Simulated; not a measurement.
The compound is ReSe2 (1H sheet).

The cell holds 3 atoms: 1 Re and 2 Se. Its edges and angles: a = 3.391 Å, b = 3.391 Å, c = 30.630 Å, α = 90.0°, β = 90.0°, γ = 120.0°. Vacuum lies along c.

```
Re Se
1.0
    -2.93648    1.69538    0.00000
     0.00000   -3.39076    0.00000
     0.00000    0.00000   30.62976
Re Se
1 2
Direct
  0.00000 0.00000 0.31135
  0.33333 0.66667 0.36112
  0.33333 0.66667 0.26158
```

The structure was relaxed with LDA. The structure was generated from a model, not taken from a measurement. The runs that relaxed it are not among those shown. The program's search for lower electronic states was switched off, so nothing shows that the state found is the lowest. Spin-orbit coupling is left out unless a run names it. PAW set soft_2, made with PBE.

A constrained-RPA run (non-magnetic LDA; Re d + anion p, bands v8 to c3, 6×6×1 mesh, medium accuracy) builds 11 functions on bands 11 eV wide, with 15.0 electrons in the window. The bare on-site interaction is 12.9 eV and the bare J 0.51 eV.

Estimate U, U′ and J.

On the Re d shell, U = 5.79 eV (45 % of the bare value), U′ = 5.07 eV, J = 0.38 eV.

The parent state is non-magnetic and the interaction static (zero frequency); U depends on the window and the orbitals, so it belongs to this model alone. Spin-orbit coupling, which is strong for atoms this heavy, is left out. A window that holds the anion p bands defines a model with explicit ligands; its U belongs to that model and is not the U of DFT+U.

Measured cost: 15 min on 4 threads of Arm Neoverse V1, shared host (SCF and constrained RPA, LDA, ReSe2, 3 atoms, k-mesh 12×12×1, cutoff 420 eV, screening k-mesh 6×6×1).

[Paths, hosts, dates, memory and timing lines, banners, echoed tables and standing remarks are left out of the program output.]

[Logs are printed without paths, hosts, clocks, repeated set-up lines and the standing remarks that a program may print on its own settings, such as how far it seeks lower states.]

[Runs of the session that timed out or met a known fault of the program may be left out.]

[Hosts, paths, dates, database ids (printed as entryN), source tags and the programs' standing remarks are cut or masked in the printed files.]
